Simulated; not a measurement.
## The 1T-NiSTe bilayer (AA) between two gates

How does the 1T-NiSTe bilayer (AA) take up charge from its gate?

Main program and level: unnamed code; plane-wave DFT, LDA, built-in PAW.

**1. Starting point**

The cell holds 6 atoms: 2 Te, 2 Ni and 2 S. Its edges and angles: a = 3.565 Å, b = 3.565 Å, c = 46.633 Å, α = 90.0°, β = 90.0°, γ = 120.0°. Regions: layer 1: 1T-NiSTe, 3 atoms (1 Te, 1 Ni and 1 S); layer 2: 1T-NiSTe, 3 atoms (1 Te, 1 Ni and 1 S). Vacuum lies along c.

**2. Relaxing the slab**

The starting cell is a guess, so the in-plane lattice and the atoms are relaxed first, with the slab cut off from its images along the normal.

input.yaml

```yaml
crystal:
  lattice:
    - [3.565, 0.0, 0.0]
    - [-1.7825, 3.0873805645, 0.0]
    - [0.0, 0.0, 46.6328811052]
  atoms:
    - { symbol: Te, position: [0.6666666667, 0.3333333333, 0.4160154711] }
    - { symbol: Ni, position: [0.0, 0.0, 0.4470453651] }
    - { symbol: S, position: [0.3333333333, 0.6666666667, 0.4662255481] }
    - { symbol: Te, position: [0.6666666667, 0.3333333333, 0.5337744519] }
    - { symbol: Ni, position: [0.0, 0.0, 0.564804346] }
    - { symbol: S, position: [0.3333333333, 0.6666666667, 0.5839845289] }
  periodic: [true, true, false]
kpoints:
  mp_grid: { grid: [12, 12, 1] }
hamiltonian:
  xc: lda
scf:
  occupations: { method: fermi_dirac, width: 0.05 }
  convergence: { dr2_threshold: 1.0e-09 }
relax:
  f_tol: 0.004
  max_steps: 90
  cell: {}
output:
  write_potential: true
  write_density: true
  volumetric_format: npy
```

Launch:

```bash
$ dft run input.yaml --threads 4 --pin off --max-ram 12288MiB --backend cpu --events-out ev --progress --plain --runs-dir out
```

Numbers of over 12 decimals in the logs are rounded to 6 here.

Log:

```text
Warning: relax.cell: scf.convergence.dr2_threshold = 1e-9 eV is looser than the 1.88672334187e-10 eV advised for a relaxation that steers and ends on the stress (1e-10 eV for each atom of the cell: 6, times the square of relax.cell.stress_2d_tol = 0.05 N/m over 17.8 Å (the atoms' height at the walk's start and 5 Å past either face), 2.804e-2 GPa, over a crystal's default 0.05). What an SCF threshold leaves in a stress goes as its square root, and in the free energy as the threshold itself, and one threshold admits the most on a small cell: [figures from the program's tests cut] Set scf.convergence.dr2_threshold to 1.88672334187e-10 eV or tighter. [rest of the remark cut]
Engine: dft, aarch64-unknown-linux-gnu
Pseudopotentials: kind: paw
Pseudopotential: Te, paw, valence charge 16, recommended cutoff 420 eV (normal), Te.paw
Pseudopotential: Ni, paw, valence charge 18, recommended cutoff 420 eV (normal), Ni.paw
Pseudopotential: S, paw, valence charge 6, recommended cutoff 420 eV (normal), S.paw
Functional definition: SPW92
  exchange = slater_x
  correlation = pw_c
Crystal: 6 atoms, lattice volume = 513.265 Å³
Basis set: ecut = 420 eV, 9869 PW (Γ)
Bands: 48, of which v1, the nominal top of the filled ones, is band 40 counted from 1 (39 counted from 0)
Symmetry: 6 space group operations
Space group: P3m1 (ITA 156), of the structure as read, at distance tolerance 8.0e-5 Å
k-points: 19 of 144 (time reversal used)
Non-local potential: Te, projectors of the file, l = 0: 2, l = 1: 2, l = 2: 2, l = 3: 2
Non-local potential: Ni, projectors of the file, l = 0: 3, l = 1: 2, l = 2: 3, l = 3: 1
Non-local potential: S, projectors of the file, l = 0: 2, l = 1: 2, l = 2: 2
PAW form: soft (Blöchl's): semilocal exchange-correlation on the pseudo side does not see the compensation charge
PAW frozen core: Te, regenerated for the run's functional, and the local potential with it (the file was generated under x = pbe(κ = 0.804, μ = 0.219515), c = pbe(β = 0.066725))
PAW frozen core: Ni, regenerated for the run's functional, and the local potential with it (the file was generated under x = pbe(κ = 0.804, μ = 0.219515), c = pbe(β = 0.066725))
PAW frozen core: S, regenerated for the run's functional, and the local potential with it (the file was generated under x = pbe(κ = 0.804, μ = 0.219515), c = pbe(β = 0.066725))
PAW one-centre angular grid: Te, 590 points (default); XC on 64 Gauss nodes
PAW one-centre angular grid: Ni, 590 points (default); XC on 64 Gauss nodes
PAW one-centre angular grid: S, 110 points (default); XC on 64 Gauss nodes
Initial density: superposition of atomic densities (neutral atoms: chi_scale 0, normalization atom), corrected by the library's trained network
Initial wavefunctions: pseudopotential atomic-orbital guess
Functional: x = slater, c = lda
SCF iter   1: F=—  HF=-26941.282788 eV  |F-HF|=—  |Δ(HF+E_count)|=         —  Δρ=5.09e-3  dr2=7.93e-1  ethr=1.77e-3  ⟨swp⟩=20.4  Hψ=6575  notcnv=0  defer=1
preconditioner: auto → LDOS  [metal: Δε(μ)=0.103 eV  Ē_g=7.965 eV  σ=0.050 eV  W_gap=0.44  n_scr=28 (ndim 8)  ℏωp=10.9 eV  f_vac=0.751  D(μ)=3.51/eV (n_scr^D=16)  β→1.0]
SCF iter   2: F=—  HF=-26941.259338 eV  |F-HF|=—  |Δ(HF+E_count)|=   2.34e-2  Δρ=4.94e-3  dr2=8.31e-2  ethr=9.91e-4  ⟨swp⟩=3.6  Hψ=1540  notcnv=0  defer=14
SCF iter   3: F=—  HF=-26941.257607 eV  |F-HF|=—  |Δ(HF+E_count)|=   1.73e-3  Δρ=4.98e-3  dr2=8.16e-2  ethr=1.04e-4  ⟨swp⟩=4.3  Hψ=2213  notcnv=0  defer=14
SCF iter   4: F=—  HF=-26941.249378 eV  |F-HF|=—  |Δ(HF+E_count)|=   8.23e-3  Δρ=2.25e-3  dr2=1.64e-2  ethr=1.02e-4  ⟨swp⟩=2.4  Hψ=1070  notcnv=0  defer=14
SCF iter   5: F=—  HF=-26941.248172 eV  |F-HF|=—  |Δ(HF+E_count)|=   1.21e-3  Δρ=2.54e-4  dr2=3.18e-4  ethr=2.05e-5  ⟨swp⟩=3.1  Hψ=1709  notcnv=0  defer=14
SCF iter   6: F=—  HF=-26941.248277 eV  |F-HF|=—  |Δ(HF+E_count)|=   1.05e-4  Δρ=7.13e-5  dr2=6.27e-5  ethr=3.97e-7  ⟨swp⟩=2.7  Hψ=1783  notcnv=0  defer=15
SCF iter   7: F=—  HF=-26941.248295 eV  |F-HF|=—  |Δ(HF+E_count)|=   1.73e-5  Δρ=2.26e-4  dr2=1.66e-4  ethr=7.84e-8  ⟨swp⟩=2.9  Hψ=2005  notcnv=0  defer=15  recentre
SCF iter   8: F=—  HF=-26941.248264 eV  |F-HF|=—  |Δ(HF+E_count)|=   3.11e-5  Δρ=3.61e-5  dr2=4.10e-6  ethr=7.84e-8  ⟨swp⟩=3.1  Hψ=1907  notcnv=0  defer=15
SCF iter   9: F=—  HF=-26941.248334 eV  |F-HF|=—  |Δ(HF+E_count)|=   7.04e-5  Δρ=9.23e-6  dr2=2.90e-7  ethr=5.13e-9  ⟨swp⟩=3.0  Hψ=1909  notcnv=0  defer=15
SCF iter  10: F=—  HF=-26941.248336 eV  |F-HF|=—  |Δ(HF+E_count)|=   2.11e-6  Δρ=2.48e-6  dr2=2.41e-8  ethr=3.62e-10  ⟨swp⟩=3.3  Hψ=1910  notcnv=0  defer=15
SCF iter  11: F=—  HF=-26941.248337 eV  |F-HF|=—  |Δ(HF+E_count)|=   4.94e-7  Δρ=5.93e-7  dr2=2.00e-9  ethr=3.01e-11  ⟨swp⟩=3.2  Hψ=1882  notcnv=0  defer=15
SCF iter  12: F=-26941.248337 eV  HF=-26941.248337 eV  |F-HF|=7.24e-10  |Δ(HF+E_count)|=   1.66e-8  Δρ=2.07e-7  dr2=4.65e-10  ethr=1.25e-12  ⟨swp⟩=11.0  Hψ=6727  notcnv=0
SCF 1 converged in 12 iterations: F = -26941.248337 eV  dr2 = 4.65e-10
  greatest PAW one-centre occupation: 1.001 electrons in one spin orbital (limit 2), on the Ni atom at site 1 (counted from 0), in its partial waves of l = 1
relax step   1: F+E_penalty+E_count = -26941.24833672 eV  Δ(F+E_penalty+E_count) = +0.000e0 eV  max|allowed force component| = 9.867e-1 eV/Å  Δτ_max = 0.0000 Å  P = -2.162 N/m  Ω = 513.265 Å³  fix = [c, alpha, beta]  reactions: c -0.000 N/m  (12 SCF iters, accepted)
Crystal: 6 atoms, lattice volume = 498.962 Å³
Basis set: ecut = 420 eV, 9689 PW (Γ)
Initial density: handed on by an earlier stage of this run
Initial wavefunctions: those handed on with the density
iter 1 solved again at ethr=1.63e-4 eV; its pass at ethr=3.10e-3 eV (dr2=1.30e-1 eV) is discarded
SCF iter   1: F=—  HF=-26941.445937 eV  |F-HF|=—  |Δ(HF+E_count)|=         —  Δρ=9.37e-3  dr2=1.35e-1  ethr=1.63e-4  ⟨swp⟩=3.2  Hψ=6264  notcnv=0
preconditioner: auto → LDOS  [metal: Δε(μ)=0.139 eV  Ē_g=7.998 eV  σ=0.050 eV  W_gap=0.45  n_scr=28 (ndim 8)  ℏωp=11.0 eV  f_vac=0.753  D(μ)=4.00/eV (n_scr^D=16)  β→1.0]
SCF iter   2: F=—  HF=-26941.466190 eV  |F-HF|=—  |Δ(HF+E_count)|=   2.03e-2  Δρ=3.95e-3  dr2=7.95e-2  ethr=1.63e-4  ⟨swp⟩=4.5  Hψ=1844  notcnv=0
SCF iter   3: F=—  HF=-26941.450278 eV  |F-HF|=—  |Δ(HF+E_count)|=   1.59e-2  Δρ=2.20e-3  dr2=1.70e-2  ethr=9.94e-5  ⟨swp⟩=4.2  Hψ=2242  notcnv=0  defer=3
SCF iter   4: F=—  HF=-26941.448071 eV  |F-HF|=—  |Δ(HF+E_count)|=   2.21e-3  Δρ=3.62e-4  dr2=8.59e-4  ethr=2.13e-5  ⟨swp⟩=2.6  Hψ=1625  notcnv=0  defer=6
[...]
relax step   4: F+E_penalty+E_count = -26941.57006085 eV  Δ(F+E_penalty+E_count) = -5.714e-3 eV  max|allowed force component| = 3.438e-1 eV/Å  Δτ_max = 0.1948 Å  P = +1.054 N/m  Ω = 498.940 Å³  energy of the carried Pulay correction = +1.056e-3 eV  fix = [c, alpha, beta]  reactions: c +0.000 N/m  (13 SCF iters, accepted)
[...]
relax step   5: F+E_penalty+E_count = -26941.59769148 eV  Δ(F+E_penalty+E_count) = -2.763e-2 eV  max|allowed force component| = 6.575e-2 eV/Å  Δτ_max = 0.0786 Å  P = +0.602 N/m  Ω = 501.887 Å³  energy of the carried Pulay correction = +8.366e-4 eV  fix = [c, alpha, beta]  reactions: c +0.000 N/m  (12 SCF iters, accepted)
[...]
relax step   6: F+E_penalty+E_count = -26941.59616773 eV  Δ(F+E_penalty+E_count) = +1.524e-3 eV  max|allowed force component| = 1.585e-1 eV/Å  Δτ_max = 0.0170 Å  P = -0.556 N/m  Ω = 505.082 Å³  energy of the carried Pulay correction = +5.998e-4 eV  fix = [c, alpha, beta]  (9 SCF iters, rejected (line search))
[...]
relax step   7: F+E_penalty+E_count = -26941.59868801 eV  Δ(F+E_penalty+E_count) = -9.965e-4 eV  max|allowed force component| = 6.279e-3 eV/Å  Δτ_max = 0.0059 Å  P = +0.064 N/m  Ω = 503.987 Å³  energy of the carried Pulay correction = +6.808e-4 eV  fix = [c, alpha, beta]  reactions: c +0.000 N/m  (10 SCF iters, accepted)
[...]
relax step   8: F+E_penalty+E_count = -26941.59869177 eV  Δ(F+E_penalty+E_count) = -3.766e-6 eV  max|allowed force component| = 2.365e-3 eV/Å  Δτ_max = 0.0041 Å  P = +0.003 N/m  Ω = 504.588 Å³  energy of the carried Pulay correction = +6.364e-4 eV  fix = [c, alpha, beta]  reactions: c +0.000 N/m  (8 SCF iters, accepted)
Initial wavefunctions: pseudopotential atomic-orbital guess (no wavefunctions were taken with the density)
iter 1 solved again at ethr=1.27e-6 eV; its pass at ethr=3.10e-3 eV (dr2=1.01e-3 eV) is discarded
SCF iter   1: F=—  HF=-26941.598015 eV  |F-HF|=—  |Δ(HF+E_count)|=         —  Δρ=1.44e-5  dr2=2.50e-7  ethr=1.27e-6  ⟨swp⟩=5.0  Hψ=10265  notcnv=0
eigensolver tolerance schedule: the retry pair's looser diagonalisation over-reported the residual by 4050.39 of it (diagonalisation noise at an unbounded share of the residual, at the tolerance the schedule requests for it); recorded, not acted on — ethr = c·dr2/N_el stays at c = 1.0e-1
preconditioner: auto → LDOS  [metal: Δε(μ)=0.004 eV  Ē_g=8.123 eV  σ=0.050 eV  W_gap=0.02  n_scr=28 (ndim 8)  ℏωp=11.0 eV  f_vac=0.766  D(μ)=4.06/eV (n_scr^D=16)  β→1.0]
SCF iter   2: F=—  HF=-26941.598079 eV  |F-HF|=—  |Δ(HF+E_count)|=   6.37e-5  Δρ=5.05e-5  dr2=1.12e-5  ethr=3.13e-10  ⟨swp⟩=5.9  Hψ=3448  notcnv=0
SCF iter   3: F=—  HF=-26941.598076 eV  |F-HF|=—  |Δ(HF+E_count)|=   3.05e-6  Δρ=1.10e-5  dr2=9.06e-7  ethr=3.13e-10  ⟨swp⟩=2.5  Hψ=1812  notcnv=0
SCF iter   4: F=—  HF=-26941.598078 eV  |F-HF|=—  |Δ(HF+E_count)|=   2.04e-6  Δρ=2.70e-5  dr2=2.44e-6  ethr=3.13e-10  ⟨swp⟩=3.0  Hψ=2098  notcnv=0  recentre
SCF iter   5: F=—  HF=-26941.598078 eV  |F-HF|=—  |Δ(HF+E_count)|=   1.23e-7  Δρ=3.80e-6  dr2=8.00e-8  ethr=3.13e-10  ⟨swp⟩=2.7  Hψ=1839  notcnv=0
SCF iter   6: F=—  HF=-26941.598078 eV  |F-HF|=—  |Δ(HF+E_count)|=   1.28e-7  Δρ=9.02e-7  dr2=8.33e-9  ethr=9.99e-11  ⟨swp⟩=2.9  Hψ=1792  notcnv=0
SCF iter   7: F=—  HF=-26941.598078 eV  |F-HF|=—  |Δ(HF+E_count)|=   6.04e-8  Δρ=5.32e-7  dr2=1.72e-9  ethr=1.04e-11  ⟨swp⟩=2.5  Hψ=1430  notcnv=0
SCF iter   8: F=-26941.598078 eV  HF=-26941.598078 eV  |F-HF|=7.20e-10  |Δ(HF+E_count)|=   2.16e-9  Δρ=1.04e-7  dr2=5.72e-11  ethr=1.25e-12  ⟨swp⟩=16.5  Hψ=7020  notcnv=0
SCF 9 converged in 8 iterations: F = -26941.598078 eV  dr2 = 5.72e-11
relax step   9: F+E_penalty+E_count = -26941.59807803 eV  Δ(F+E_penalty+E_count) = +6.137e-4 eV  max|allowed force component| = 2.448e-3 eV/Å  Δτ_max = 0.0000 Å  P = -0.000 N/m  Ω = 504.588 Å³  fix = [c, alpha, beta]  reactions: c -0.000 N/m  stress off target by 8.22e-6 N/m on what of the cell is left free  SCF on the basis re-selected at this cell (its energy is not comparable with the rows above)  (8 SCF iters)
basis re-selected at this cell: Δ(F+E_penalty+E_count) = +6.137e-4 eV, ΔP = -0.003 N/m vs the last step (what re-selecting the basis moved, of the pressure what is left beyond the Pulay correction that the steps carried, after the strain that the cell walked since its last selection, with what the two solves' SCF thresholds leave and, on support functions, any second-order correction that the steps lacked; it is no m [...]
WARN: The output density's exchange-correlation potential varies sharply where the density is thin. Do not read a vacuum level from v_tot or v_xc, or from such a field of the output density. On a cell that repeats whose density bears no net charge and no dipole along the vacuum's axis use v_es (v_loc + v_h of the components); under efield.dipole_correction with no amplitude use v_es + v_field, which holds any externa [...]
SCF converged after 8 iterations
Free energy (F): -26941.598078 eV
Harris-Foulkes:  -26941.598078 eV  (|F-HF|=7.20e-10)
Internal energy: -26941.566186 eV  (E = F + TS)
E sigma→0 (E₀):  -26941.582132 eV
Entropy (-TS):   -0.031892 eV (-5.315 meV/atom)
Fermi energy:    -5.207072 eV
--- Per-component energies (eV) ---
  E_band       = -2557.729608
  E_kinetic    = 1151.248868
  E_local      = -478207.417966  (includes V_loc(G=0)·N_el)
  E_nonlocal   = 727.353422
  E_hartree    = 238103.692024
  E_xc         = -612.640308
  E_vxc        = -608.468739  (∫ρ·V_xc dr)
  E_paw        = -13284.298577  (= ΣΔE_a)
  E_vpaw       = -1827.830114  (= ΣTr[D̂ρ^β])
  E_aug_tail   = 0.000447  (compensation charges beyond the density's cutoff)
  E_ewald      = 225177.963946
  E_core_change = 2.531958  (= ΣΔE_core)
  E_smearing   = -0.031892  (= −TS)
  E_closure    = 0.000000  (closes the sum)
  Σ components = -26941.598078   (vs F -26941.598078, Δ=0.00e0)
--- Forces (eV/Å), atoms counted from 1 ---
  atom   1  Te    -0.00000000     0.00000000    -0.00068241
  atom   2  Ni     0.00000000    -0.00000000    -0.00129955
  atom   3  S     -0.00000000     0.00000000     0.00242833
  atom   4  Te    -0.00000000     0.00000000     0.00182716
  atom   5  Ni     0.00000000    -0.00000000    -0.00101316
  atom   6  S     -0.00000000     0.00000000    -0.00137973
  max |Σ_I F_I| component: 1.19e-4 eV/Å
--- 2D stress c σ (N/m, compression-positive) ---
       -0.000008      -0.000000       0.000000
       -0.000000      -0.000008      -0.000000
        0.000000      -0.000000      -0.000000
  P = ½ c Tr σ = -0.0000 N/m
--- Band table (eV; the first three rows and the last of 19) ---
  k-point 0: bands = [... 36 lower, -5.5830, -5.0902, -5.0902, -4.2141, -3.4768, -3.4768, -3.0796, -3.0796, ... 4 higher]
  k-point 1: bands = [... 36 lower, -5.7076, -5.4129, -5.2074, -4.2083, -3.8619, -3.5724, -3.5246, -3.1213, ... 4 higher]
  k-point 2: bands = [... 36 lower, -6.0328, -5.5790, -5.5445, -5.1775, -4.3998, -3.7892, -3.7104, -3.1814, ... 4 higher]
  k-point 18: bands = [... 36 lower, -7.1520, -6.9667, -6.8885, -6.5178, -5.8167, -4.6116, -4.3046, -3.1728, ... 4 higher]
  the weakly bound empty levels are not read free of the cell's end (no_gap_told)
--- Relaxed structure (8 steps of the walk, 7 accepted, 1 SCFs on fresh bases) ---
  F+E_penalty+E_count = -26941.59807803 eV   max|allowed force component| = 2.448e-3 eV/Å   (the final SCF, on the basis selected at the relaxed cell)
  cell:  # Å, volume = 504.5878 Å³
    - [3.534736, 0, 0]
    - [-1.767368, 3.061171, 0]
    - [0, 0, 46.6328811052]
  atoms:
    - { symbol: Te, position: [0.666667, 0.333333, 0.423378] }
    - { symbol: Ni, position: [3.735459702546882e-18, 0, 0.454762] }
    - { symbol: S, position: [0.333333, 0.666667, 0.476839] }
    - { symbol: Te, position: [0.666667, 0.333333, 0.525495] }
    - { symbol: Ni, position: [-4.668832956377422e-18, 0, 0.555160] }
    - { symbol: S, position: [0.333333, 0.666667, 0.576216] }
```

Elapsed: 2.1 min, on 4 threads of Arm Neoverse V2, shared host; peak memory 1.1 GiB; 8.3 min of CPU time.

This run has no spin polarisation, although Ni can carry a moment.

The steps of the relaxation:

```tsv
step	energy less that of the first step (eV)	largest force component (eV/Å)	volume (Å³)
1	0.0000	0.9867	513.27
2	-0.1998	0.3830	498.96
3	-0.3160	0.1048	493.28
4	-0.3217	0.3438	498.94
5	-0.3494	0.0658	501.89
6	-0.3478	0.1585	505.08
7	-0.3504	0.0063	503.99
8	-0.3504	0.0024	504.59
9*	-0.3497	0.0024	504.59
```

Relaxation steps marked * repeat the geometry before them on a plane-wave basis chosen anew for their cell, so energy and pressure can jump there. Relaxation step 6 was tried and not accepted.

Forces are held to the 6 operations that the run works with; a distortion that breaks them can't arise in this run.

```tsv
cell as run	before	after	change
a (Å)	3.565	3.535	-0.8 %
b (Å)	3.565	3.535	-0.8 %
```

The atoms that moved most (Å, along periodic axes as changes of fractional coordinates times the final cell, across vacuum about the mean position):

```tsv
atom	dx	dy	dz	length
S3	0.000	0.000	0.495	0.495
Ni5	0.000	0.000	-0.450	0.450
Te4	0.000	0.000	-0.386	0.386
S6	0.000	0.000	-0.362	0.362
Ni2	0.000	0.000	0.360	0.360
Te1	0.000	0.000	0.343	0.343
```

Final coordinates:

```xyz
6
Lattice="3.5347 0.0000 0.0000 -1.7674 3.0612 0.0000 0.0000 0.0000 46.6329" Properties=species:S:1:pos:R:3
Te    1.7674    1.0204   19.7433
Ni    0.0000    0.0000   21.2069
S     0.0000    2.0408   22.2364
Te    1.7674    1.0204   24.5053
Ni    0.0000    0.0000   25.8887
S     0.0000    2.0408   26.8706
```

Numbers from this step:

| Quantity | Value |
| --- | --- |
| energy at zero smearing | -26941.5821 eV |

The lattice constant a goes from 3.565 to 3.535 Å.

[end of part 1 of 3]

[Logs are printed without paths, hosts, clocks, repeated set-up lines and the standing remarks that a program may print on its own settings, such as how far it seeks lower states.]

[Hosts, paths, dates, database ids (printed as entryN), source tags and the programs' standing remarks are cut or masked in the printed files.]

[Maps of the electrostatic potential energy from the program leave out the sawtooth potential of an applied field or a dipole correction, so their vacuum need not be flat; planar profiles and work functions include it.]
